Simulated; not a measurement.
# Phonon-limited resistivity of Y2NO2 MXene sheet, part 2 of 3

Wanted: the electron–phonon coupling λ, α²F(ω) and the phonon-limited resistivity of Y2NO2 MXene sheet, on meshes from cheap to dear.

DFT PBEsol, scalar-relativistic, plane waves, PAW.

So far: Set-up; Rough relaxation; Relaxing cell and atoms.

## (4) Tight relaxation

Phonons are second derivatives about the minimum, so the remaining forces must be small: the thresholds are tightened.

input.yaml

```yaml
crystal:
  lattice:
    - [3.5092997616, 0.0, 0.0]
    - [-1.7546498808, 3.039142743, 0.0]
    - [0.0, 0.0, 32.599999888]
  atoms:
    - { symbol: O, position: [0.0, 0.0, 0.1973466822] }
    - { symbol: "Y", position: [0.3333333333, 0.6666666667, 0.2206188274] }
    - { symbol: "N", position: [0.6666666667, 0.3333333333, 0.2668711666] }
    - { symbol: "Y", position: [0.0, 0.0, 0.3131235057] }
    - { symbol: O, position: [0.3333333333, 0.6666666667, 0.3363956509] }
  periodic: [true, true, false]
kpoints:
  mp_grid: { grid: [9, 9, 1] }
hamiltonian:
  xc: pbesol
scf:
  occupations: { method: methfessel_paxton, width: 0.2 }
output:
  forces: true
  stress: true
  eigenvalues: true
relax:
  adjacent_minimum: "off"
  f_tol: 0.001
  max_steps: 60
  cell: { stress_2d_tol: 0.002 }
```

On the command line:

```
$ dft run input.yaml --threads 4 --pin off --max-ram 16384MiB --backend cpu --events-out ev --progress --plain --runs-dir out
```

Numbers of over 12 decimals in the logs are rounded to 6 here.

Log:

```text
[the first part of the log is left out]
  E_smearing   = 0.006852  (= −TS)
  E_closure    = -0.000000  (closes the sum)
  Σ components = -9097.010401   (vs F -9097.010401, Δ=0.00e0)
--- Forces (eV/Å), atoms counted from 1 ---
  atom   1  O     -0.00000000    -0.00000000     0.00065351
  atom   2  Y     -0.00000000     0.00000000     0.00027913
  atom   3  N      0.00000000    -0.00000000     0.00000000
  atom   4  Y     -0.00000000    -0.00000000    -0.00027913
  atom   5  O      0.00000000     0.00000000    -0.00065351
[...]
° read free of the cell's end (the report's vacuum.weakly_bound_levels)
--- Relaxed structure (4 steps of the walk, 3 accepted, 1 SCFs on fresh bases) ---
[...]
cell:  # Å, volume = 347.6974 Å³
    - [3.509350, 0.0, 0]
    - [-1.754675, 3.039186, 0]
    - [0, 0, 32.599999888]
  atoms:
    - { symbol: O, position: [0, -2.738550127562738e-17, 0.197328] }
    - { symbol: Y, position: [0.333333, 0.666667, 0.220571] }
    - { symbol: N, position: [0.666667, 0.333333, 0.266871] }
    - { symbol: Y, position: [0, -2.7385501275627388e-17, 0.313171] }
    - { symbol: O, position: [0.333333, 0.666667, 0.336414] }
[key lines of the parts left out:]
P = ½ c Tr σ = 0.0012 N/m
```

Elapsed: 12 s, on 4 threads of Arm Neoverse V1, shared host; peak memory 0.71 GiB.

Little changed from the start: no atom moved by 0.005 Å and no cell edge by 0.1 %.

## (5) Phonons: q 2×2×1, k 6×6×1

Couplings are defined for a stable lattice alone, so phonons come first.

input.yaml

```yaml
crystal:
  lattice:
    - [3.5093495386, 0.0, 0.0]
    - [-1.7546747693, 3.0391858512, 0.0]
    - [0.0, 0.0, 32.599999888]
  atoms:
    - { symbol: O, position: [0.0, 0.0, 0.19732837] }
    - { symbol: "Y", position: [0.3333333333, 0.6666666667, 0.2205710965] }
    - { symbol: "N", position: [0.6666666667, 0.3333333333, 0.2668711666] }
    - { symbol: "Y", position: [0.0, 0.0, 0.3131712366] }
    - { symbol: O, position: [0.3333333333, 0.6666666667, 0.3364139631] }
  periodic: [true, true, false]
kpoints:
  mp_grid: { grid: [6, 6, 1] }
hamiltonian:
  xc: pbesol
scf:
  occupations: { method: methfessel_paxton, width: 0.2 }
output:
  eigenvalues: true
phonons:
  method: dfpt
  qmesh: [2, 2, 1]
  temperatures: { t_max: 1000, t_step: 50 }
  qpath:
    path:
      - [0.0, 0.0, 0.0]
      - [0.5, 0.0, 0.0]
      - [0.33333333, 0.33333333, 0.0]
      - [0.0, 0.0, 0.0]
    npoints: 10
```

Log:

```text
Warning: crystal.symmetry: narrowed to the stabiliser of the run's FFT grids — unitary ops 12 → 6. A phonons.method: dfpt run fills in the rows of the dynamical matrix that it does not solve by its symmetry operations, which is exact only for operations that map its FFT grids onto themselves: filled in by any other, the frequencies could depend on the order in which like atoms are typed, or, by more than the grids' own error, on where the crystal sits among the grids' points. Excluded: 6 operations. The run can therefore solve more perturbations, solve them on more k-points, or both, and cost more. [rest of the remark cut]
[...]
Crystal: 5 atoms, lattice volume = 347.697 Å³
Basis set: ecut = 420 eV, 6751 PW (Γ), exchange–correlation on 48×48×450 points (8 copies of the dense FFT grid, shifted against one another)
Bands: 25, of which v1, the nominal top of the filled ones, is band 20 counted from 1 (19 counted from 0)
Symmetry: 12 space group operations
k-points: 7 of 36 (irreducible under 6 space group operations, time reversal used)
[...]
SCF iter   1: F=—  HF=-9097.065808 eV  |F-HF|=—  |Δ(HF+E_count)|=         —  Δρ=7.53e-3  dr2=1.94e-1  ethr=1.77e-3  ⟨swp⟩=10.3  Hψ=1207  notcnv=0
[...]
SCF iter  12: F=-9097.020597 eV  HF=-9097.020597 eV  |F-HF|=5.64e-11  |Δ(HF+E_count)|=  1.20e-10  S|Δr|=    0.00e0  Δρ=2.20e-8  dr2=1.39e-12  ethr=1.00e-12  ⟨swp⟩=19.0  Hψ=1321  notcnv=0
SCF 1 converged in 12 iterations: F = -9097.020597 eV  dr2 = 1.39e-12
[...]
phonons: the bands overlap, so this run is a metal and interpolates without the dipole-dipole term. If the crystal is really an insulator or semiconductor, its LO-TO splitting is missing
NSCF: frozen V_eff on 7 k-points
[...]
DFPT response loops at q = (0, 0, 0) (fractional): preconditioner auto → none (partly filled bands, converged f_vac=0.765); β = 0.50; Broyden in place of MSR1
[...]
SCF converged after 12 iterations
Stability not checked: this state was not tested for a lower state beside it, because cold or Methfessel-Paxton smearing, or corrected tetrahedra, fill the levels in a way that the test cannot read (fill_not_monotonic; see scf.lower_state_search)
Free energy (F): -9097.020597 eV
[...]
Internal energy: -9097.039767 eV  (E = F + TS)
E sigma→0 (E₀):  -9097.025389 eV
Entropy (-TS):   0.019170 eV (3.834 meV/atom)
Fermi energy:    -6.564027 eV
[...]
--- Band table (eV; the first three rows and the last of 7) ---
  k-point 0: bands = [... 16 lower, -8.2519, -6.7456, -6.0864, -6.0864, -1.8454 (-1.8454°), -1.0594, -1.0408, -1.0408, ... 1 higher]
  k-point 1: bands = [... 16 lower, -8.1668, -6.8681, -6.4496, -6.3666, -1.8629, -0.8856 (-0.8856°), -0.7716, -0.5580, ... 1 higher]
  k-point 2: bands = [... 16 lower, -7.8667, -7.1417, -6.7130, -6.6658, -1.9778, -0.5515, -0.2279, 0.0247, ... 1 higher]
  k-point 6: bands = [... 16 lower, -7.9615, -7.5155, -6.9284, -6.9284, -1.5817, -0.6098, -0.6098, -0.5446, ... 1 higher]
  ° read free of the cell's end (the report's vacuum.weakly_bound_levels)
--- Phonons (Γ-DFPT): 10 representative perturbations + reference (Σ response iterations 57) ---
  ASR residual: 4.957e-5 → 0.000e0 eV/Å²; symmetrization residual: 7.059e-6 eV/Å²
  The last average, over the group as it would stand without the narrowing to the FFT grids, took up to 1.263e-6 eV/Å² of the zone centre's force constants
  ASR residual per site (eV/Å²): 4.19e-5 1.41e-5 4.96e-5 1.31e-5 3.88e-5
  Γ frequencies (cm⁻¹): 0.00 0.00 0.00 88.32 88.32 141.87 297.55 297.55 345.21 404.57 418.18 418.18 444.28 444.28 451.99
--- Phonons (arbitrary-q DFPT): 2 irreducible q on the 2×2×1 mesh ---
  q = [0.0000, 0.0000, 0.0000] (star 1, of the zone-centre solve; hermiticity 1.27e-6, symmetrization 3.72e-13, taken by the last average 1.14e-7): -0.00 -0.00 0.00 88.32 88.32 141.87 297.55 297.55 345.21 404.57 418.18 418.18 444.28 444.28 451.99
  q = [0.0000, -0.5000, 0.0000] (star 3, 15 solved perturbations on 13 of 36 k-point pairs; hermiticity 3.96e-5, symmetrization 2.05e-5, taken by the last average 1.07e-7): 110.94 124.29 125.40 143.47 186.01 194.02 296.65 301.93 357.65 358.55 375.12 419.47 422.41 496.61 542.37
  sum rule: each row above includes the acoustic sum rule's correction from the zone centre's row sums; it moved no ω² by more than (0.98 cm⁻¹)²
  mesh force constants: q→R imaginary residual 2.09e-17; ASR residual 4.957e-5 → 0.000e0 eV/Å²; symmetrization residual 1.954e-14 eV/Å²
  interpolated dispersion: 31 rows × 15 modes
  density of states and harmonic sums: on the 20×20×1 q-mesh, interpolated from the force constants of a 2×2×1 supercell (no non-analytic term)
  largest difference from the sums on the solved wave vectors: F 1.51e-1 eV, S 2.15e-4 and C_V 6.40e-5 eV/K
  zero-point energy: 0.270250 eV/cell   skipped modes (ω ≤ 0): 3   left out of the sums: 5.00e-4 of the cell's modes: C_V's classical limit lies that fraction below 3 k_B per atom; for a crystal, a wire or a layer, F and S can be off by more, and a phonons.interpolated_qmesh denser along its periods is the remedy for the sampling
```

Elapsed: 2.1 min, on 4 threads; peak memory 1.1 GiB; 7.7 min of CPU time.

Numbers from this step:

| Quantity | Value |
| --- | --- |
| zero point energy | 0.2703 eV/cell |
| share of imaginary modes in the plain interpolation between solved wavevectors | 0 |
| highest frequency, solved or plainly interpolated | 542.4 cm⁻¹ |

Solved on the 2×2×1 mesh alone; all other wavevectors are interpolated. The phonon branches at the labelled points (cm⁻¹):

```
  point  branch 1  branch 2  branch 3  branch 4  branch 12  branch 13  branch 14  branch 15
      Γ         0         0         0        88        418        444        444        452
halfway        58        96       117       119        422        431        468        485
      M       111       124       125       144        420        422        497        542
halfway       111       119       149       158        436        443        488        524
      K       117       117       160       160        466        471        471        492
halfway        67       112       118       139        433        434        476        484
      Γ         0         0         0        88        418        444        444        452
```

Among the solved wavevectors the lowest mode, translations apart, is 88.3 cm⁻¹, so these are real on this k mesh.

## (6) Electron–phonon run: q 2×2×1, k 6×6×1, scattering 8×8×1

The cheapest meshes give a first estimate and the cost of a run.

input.yaml: that of step 5 with these lines changed.

```diff
@@ -31 +31,6 @@
     npoints: 10
+  electrical_resistivity:
+    mesh: [8, 8, 1]
+    temperatures: [20.0, 50.0, 77.0, 100.0, 150.0, 200.0, 300.0, 400.0, 600.0, 800.0]
+  superconductivity: { mesh: [8, 8, 1], eliashberg_equations: false }
+  electron_occupations: "off"
```

Log:

```text
[...]
Crystal: 5 atoms, lattice volume = 347.697 Å³
Basis set: ecut = 420 eV, 6751 PW (Γ), exchange–correlation on 48×48×450 points (8 copies of the dense FFT grid, shifted against one another)
Bands: 25, of which v1, the nominal top of the filled ones, is band 20 counted from 1 (19 counted from 0)
Symmetry: 12 space group operations
k-points: 7 of 36 (irreducible under 6 space group operations, time reversal used)
[...]
SCF iter   1: F=—  HF=-9097.065808 eV  |F-HF|=—  |Δ(HF+E_count)|=         —  Δρ=7.53e-3  dr2=1.94e-1  ethr=1.77e-3  ⟨swp⟩=10.3  Hψ=1207  notcnv=0
[...]
SCF iter  12: F=-9097.020597 eV  HF=-9097.020597 eV  |F-HF|=5.64e-11  |Δ(HF+E_count)|=  1.20e-10  S|Δr|=    0.00e0  Δρ=2.20e-8  dr2=1.39e-12  ethr=1.00e-12  ⟨swp⟩=19.0  Hψ=1321  notcnv=0
SCF 1 converged in 12 iterations: F = -9097.020597 eV  dr2 = 1.39e-12
[...]
k-points: 7 of 36
SCF iter   1: F=—  HF=-9097.065808 eV  |F-HF|=—  |Δ(HF+E_count)|=         —  Δρ=7.53e-3  dr2=1.94e-1  ethr=1.77e-3  ⟨swp⟩=10.3  Hψ=1207  notcnv=0
[...]
SCF iter  12: F=-9097.020597 eV  HF=-9097.020597 eV  |F-HF|=4.00e-11  |Δ(HF+E_count)|=  1.20e-10  S|Δr|=    0.00e0  Δρ=2.14e-8  dr2=1.31e-12  ethr=1.00e-12  ⟨swp⟩=3.6  Hψ=450  notcnv=0
SCF 2 converged in 12 iterations: F = -9097.020597 eV  dr2 = 1.31e-12
[...]
SCF converged after 12 iterations
[...]
Free energy (F): -9097.020597 eV
[...]
Internal energy: -9097.039767 eV  (E = F + TS)
E sigma→0 (E₀):  -9097.025389 eV
Entropy (-TS):   0.019170 eV (3.834 meV/atom)
Fermi energy:    -6.564027 eV
[...]
--- Band table (eV; the first three rows and the last of 7) ---
  k-point 0: bands = [... 16 lower, -8.2519, -6.7456, -6.0864, -6.0864, -1.8454 (-1.8454°), -1.0594, -1.0408, -1.0408, ... 1 higher]
  k-point 1: bands = [... 16 lower, -8.1668, -6.8681, -6.4496, -6.3666, -1.8629, -0.8856 (-0.8856°), -0.7716, -0.5580, ... 1 higher]
  k-point 2: bands = [... 16 lower, -7.8667, -7.1417, -6.7130, -6.6658, -1.9778, -0.5515, -0.2279, 0.0247, ... 1 higher]
  k-point 6: bands = [... 16 lower, -7.9615, -7.5155, -6.9284, -6.9284, -1.5817, -0.6098, -0.6098, -0.5446, ... 1 higher]
  ° read free of the cell's end (the report's vacuum.weakly_bound_levels)
[...]
ASR residual: 4.212e-5 → 0.000e0 eV/Å²; symmetrization residual: 5.452e-7 eV/Å²
[...]
ASR residual per site (eV/Å²): 3.36e-5 3.76e-6 4.21e-5 3.83e-6 3.36e-5
[...]
--- Phonons (arbitrary-q DFPT): 2 irreducible q on the 2×2×1 mesh ---
[...]
interpolated dispersion: 31 rows × 15 modes
[...]
--- Electrical resistivity: potentials and phonons of a 2×2×1 supercell ---
  scattering by harmonic phonons alone, with no dipole-dipole term; scattering by other electrons, impurities, surfaces and spin disorder is left out, and so is spin–orbit coupling
  the resistivity is that of a variational response, whose dependence on the energy is improved iteratively
  tensors lie in the sheet's plane, the Hall coefficient along its normal; that, the resistivity and the plasma energy are of the whole cell, vacuum included; the cell is 32.600 Å high
  at the Fermi level of each mesh (of a tensor half of its trace):
           mesh   spin    states/(eV spin)  plasma energy (eV)         λ      λ_tr    ħω_log (meV)
          8×8×1                     1.9179              1.1803    0.2698    0.2825          27.149
          4×4×1                     1.9246              0.8695    0.2278    0.2460          28.066
  resistivity on the deck's mesh, µΩ·cm:
     T (K)       trace/2  mesh converged            xx            yy            zz    lowest order   relaxation time
     20.00     1.4668e-1              no     1.4668e-1     1.4668e-1      0.0000e0       2.7586e-1         3.2916e-1
     50.00      4.3536e0              no      4.3536e0      4.3536e0      0.0000e0        6.1399e0          5.4353e0
     77.00      1.5473e1              no      1.5473e1      1.5473e1      0.0000e0        1.9266e1          1.6733e1
    100.00      3.0125e1              no      3.0125e1      3.0125e1      0.0000e0        3.5451e1          3.0847e1
    150.00      7.3168e1              no      7.3168e1      7.3168e1      0.0000e0        8.0448e1          7.1994e1
    200.00      1.2261e2              no      1.2261e2      1.2261e2      0.0000e0        1.3071e2          1.1975e2
    300.00      2.2244e2              no      2.2244e2      2.2244e2      0.0000e0        2.3305e2          2.1714e2
    400.00      3.2079e2              no      3.2079e2      3.2079e2      0.0000e0        3.3819e2          3.1360e2
    600.00      5.2739e2              no      5.2739e2      5.2739e2      0.0000e0        5.8104e2          5.1715e2
    800.00      7.6016e2              no      7.6016e2      7.6016e2      0.0000e0        8.9117e2          7.4712e2
  sheet resistance at 20 K: 0.4499 Ω
  mean free path at 20 K (of a tensor half of its trace): 5178 nm by what each carries, 4702 by the Fermi surface alone
  Hall coefficient in a weak field at 20 K (along the normal): 2.198e-9 m³/C (how far it moves between the two finest meshes is not known); by each state's relaxation time: 2.834e-9 m³/C; by a constant relaxation time: 4.502e-10 m³/C
  sheet resistance at 50 K: 13.35 Ω
[...]
sheet resistance at 77 K: 47.46 Ω
[...]
sheet resistance at 100 K: 92.41 Ω
[...]
sheet resistance at 150 K: 224.4 Ω
[...]
sheet resistance at 200 K: 376.1 Ω
[...]
sheet resistance at 300 K: 682.3 Ω
[...]
sheet resistance at 400 K: 984.0 Ω
[...]
sheet resistance at 600 K: 1618 Ω
[...]
sheet resistance at 800 K: 2332 Ω
[...]
the resistivity times a path that all electrons share, by the Fermi surface of the deck's mesh alone (half of the trace): 6.897e-15 Ω·m²
  not converged in the mesh (λ; λ_tr; the resistivity at 20 K by 41.38 %; the resistivity at 50 K by 47.70 %; the resistivity at 77 K by 50.20 %; the resistivity at 100 K by 51.35 %; the resistivity at 150 K by 50.57 %; the resistivity at 200 K by 48.90 %; the resistivity at 300 K by 47.04 %; the resistivity at 400 K by 46.81 %; the resistivity at 600 K by 45.74 %; the resistivity at 800 K by 43.45 %): between neighb [...]
  vibrations of 4 cells: unjudged by the run; compare a larger repeat
  the changes of the potential over all sites missed a rigid shift's by 0.24 % (the site terms' by 0.01 %)
  between the force constants' wavevectors the phonons are obtained by Fourier interpolation alone: phonons.electron_occupations is off
--- Superconductivity: potentials and phonons of a 2×2×1 supercell ---
  pairing by harmonic phonons, in the closed forms alone; spin fluctuations are left out, and so is spin–orbit coupling
           mesh         λ    ħω_log (meV)  μ* declared at (meV)
          8×8×1    0.2698          27.149               35.733
          4×4×1    0.2278          28.066               36.528
  λ by the species' shares of the modes' patterns: O 0.0757, Y 0.1139, N 0.0802
  transition temperature on the deck's mesh (K), isotropic and anisotropic, restricted to the Fermi surface (FSR) and over the full bandwidth (FBW), and the last with the density of states resolved in a narrower window:
        μ*   McMillan   Allen–Dynes      iso. FSR      iso. FBW    aniso. FSR    aniso. FBW  narrow window
      0.08      0.147         0.149             -             -             -             -              -
      0.10      0.047         0.047             -             -             -             -              -
      0.12      0.010         0.010             -             -             -             -              -
      0.13      0.004         0.004             -             -             -             -              -
      0.14      0.001         0.001             -             -             -             -              -
      0.16      0.000         0.000             -             -             -             -              -
      0.20      0.000         0.000             -             -             -             -              -
  not judged without the Eliashberg equations: between neighbouring meshes, the two finest first, λ moves by 15.55 %
  vibrations of 4 cells: unjudged by the run; compare a larger repeat
[...]
```

Wall time 2 min (4 threads); peak memory 1.9 GiB.

Numbers from this step:

- zero point energy: 0.2702 eV/cell
- cell height: 32.6 Å
- sheet resistance 300K: 682.3 Ω/square, mean in the plane
- resistivity at 300 K: 222.4 μΩ cm, mean of the axes, of the whole cell with its vacuum
- coupling constant λ: 0.2698
- density of states at the Fermi level: 1.918 states/eV a spin and cell
- log mean phonon energy ħω_log: 27.15 meV
- transport coupling constant λ_tr: 0.2825, 0.2825, 0 (xx, yy, zz)
- Drude plasma energy: 1.18, 1.18, 0 eV (xx, yy, zz), of the whole cell with its vacuum
- second-moment phonon energy ħω₂: 35.73 meV

Solved on the 2×2×1 mesh alone; all other wavevectors are interpolated. The phonon branches at the labelled points (cm⁻¹):

(Unchanged from step 5.)

The Eliashberg function α²F has structure finer than the step of the table below, so its rows give means over 2.5 meV, whole bins alone (the curve runs from 0.263 to 67.0 meV). Peaks (meV: height): α²F 22.85: 0.308, 37.56: 1.35, 42.29: 0.262, 52.80: 0.229; α²F tr 22.85: 0.425, 37.56: 1.32, 42.29: 0.200, 46.49: 0.184.

Table of Eliashberg function α²F by phonon energy; means over each step:

```
phonon energy (meV)      α²F   α²F tr
                2.5  0.00167   5.0e-4
                5.0  0.00544  0.00257
                7.5   0.0101  0.00702
               10.0   0.0172   0.0161
               12.5   0.0348   0.0378
               15.0   0.0475   0.0502
               17.5   0.0551   0.0466
               20.0   0.0600   0.0841
               22.5    0.149    0.198
               25.0  0.00845   0.0140
               27.5        0        0
               30.0        0        0
               32.5        0        0
               35.0        0        0
               37.5    0.609    0.645
               40.0   4.7e-5   3.5e-5
               42.5   0.0852   0.0785
               45.0   0.0431   0.0660
               47.5   0.0826   0.0904
               50.0   0.0426   0.0271
               52.5    0.137   0.0952
               55.0   0.0862   0.0974
               57.5   0.0799   0.0443
               60.0    0.107    0.118
               62.5   0.0397   0.0488
               65.0   0.0241   0.0377
```

(Part 2 of 3 ends here.)

[Logs are printed without paths, hosts, clocks, repeated set-up lines and the standing remarks that a program may print on its own settings, such as how far it seeks lower states.]

[Hosts, paths, dates, database ids (printed as entryN), source tags and the programs' standing remarks are cut or masked in the printed files.]
